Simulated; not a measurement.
# Calculated records

```
! title: Simulated STM of Ag(310)
! method: plane-wave DFT, PBE-D3(BJ), built-in PAW; Tersoff-Hamann images (and 3 further levels or steps)
! program: unnamed code
! settings of one run: cutoff 420 eV, 14×10×1 k-mesh, Fermi-Dirac occupations, smearing width 0.05 eV, surface Ag(310), biases (-0.05, -0.4, -1.2, 0.05, 0.4, 1.2) V, heights (2.5, 4) Å
! cost: 6 runs, 39 min in all on 4 threads of Arm Neoverse N1, shared host (the runs of this entry)
! notes: The program’s warnings: xc potential rough in thin density. Windows of 0.1 eV or less hold few states of the mesh, so their images are sensitive to sampling. The in-plane cell was held at the value typed in, not relaxed. Spin-orbit coupling is left out, which matters for the bands of elements this heavy.
! work function: 4.20 eV
! filled states, sample bias -0.05 V, setpoint the mean density at 2.5 Å: corrugation 0.91 Å, highest over Ag
! filled states, sample bias -0.05 V, setpoint the mean density at 4 Å: corrugation 0.52 Å, highest over Ag
! filled states, sample bias -0.4 V, setpoint the mean density at 2.5 Å: corrugation 0.79 Å, highest over Ag
! filled states, sample bias -0.4 V, setpoint the mean density at 4 Å: corrugation 0.52 Å, highest over Ag
! filled states, sample bias -1.2 V, setpoint the mean density at 2.5 Å: corrugation 0.88 Å, highest over Ag
! filled states, sample bias -1.2 V, setpoint the mean density at 4 Å: corrugation 0.52 Å, highest over Ag
! empty states, sample bias +0.05 V, setpoint the mean density at 2.5 Å: corrugation 1.1 Å, highest over Ag
! empty states, sample bias +0.05 V, setpoint the mean density at 4 Å: corrugation 0.72 Å, highest over Ag
! empty states, sample bias +0.4 V, setpoint the mean density at 2.5 Å: corrugation 0.93 Å, highest over Ag
! empty states, sample bias +0.4 V, setpoint the mean density at 4 Å: corrugation 0.65 Å, highest over Ag
! empty states, sample bias +1.2 V, setpoint the mean density at 2.5 Å: corrugation 1.00 Å, highest over Ag
! empty states, sample bias +1.2 V, setpoint the mean density at 4 Å: corrugation 0.61 Å, highest over Ag
CELL_PARAMETERS angstrom
4.09000 0.00000 0.00000
0.00000 6.46686 0.00000
0.00000 0.00000 25.40692
ATOMIC_POSITIONS crystal
Ag 0.50000 0.90000 0.33455
Ag 0.00000 0.20000 0.36001
Ag 0.50000 0.50000 0.38546
Ag 0.00000 0.80000 0.41091
Ag 0.50000 0.10099 0.43572
Ag 0.00000 0.40109 0.46159
Ag 0.50000 0.70240 0.48787
Ag 0.00000 0.99849 0.51308
Ag 0.50000 0.29607 0.53763
Ag 0.00000 0.59584 0.56288
Ag 0.50000 0.90547 0.59123
Ag 0.00000 0.19931 0.61620
Ag 0.50000 0.49443 0.63851
Ag 0.00000 0.79120 0.66165
```

[Logs are printed without paths, hosts, clocks, repeated set-up lines and the standing remarks that a program may print on its own settings, such as how far it seeks lower states.]

[Hosts, paths, dates, database ids (printed as entryN), source tags and the programs' standing remarks are cut or masked in the printed files.]
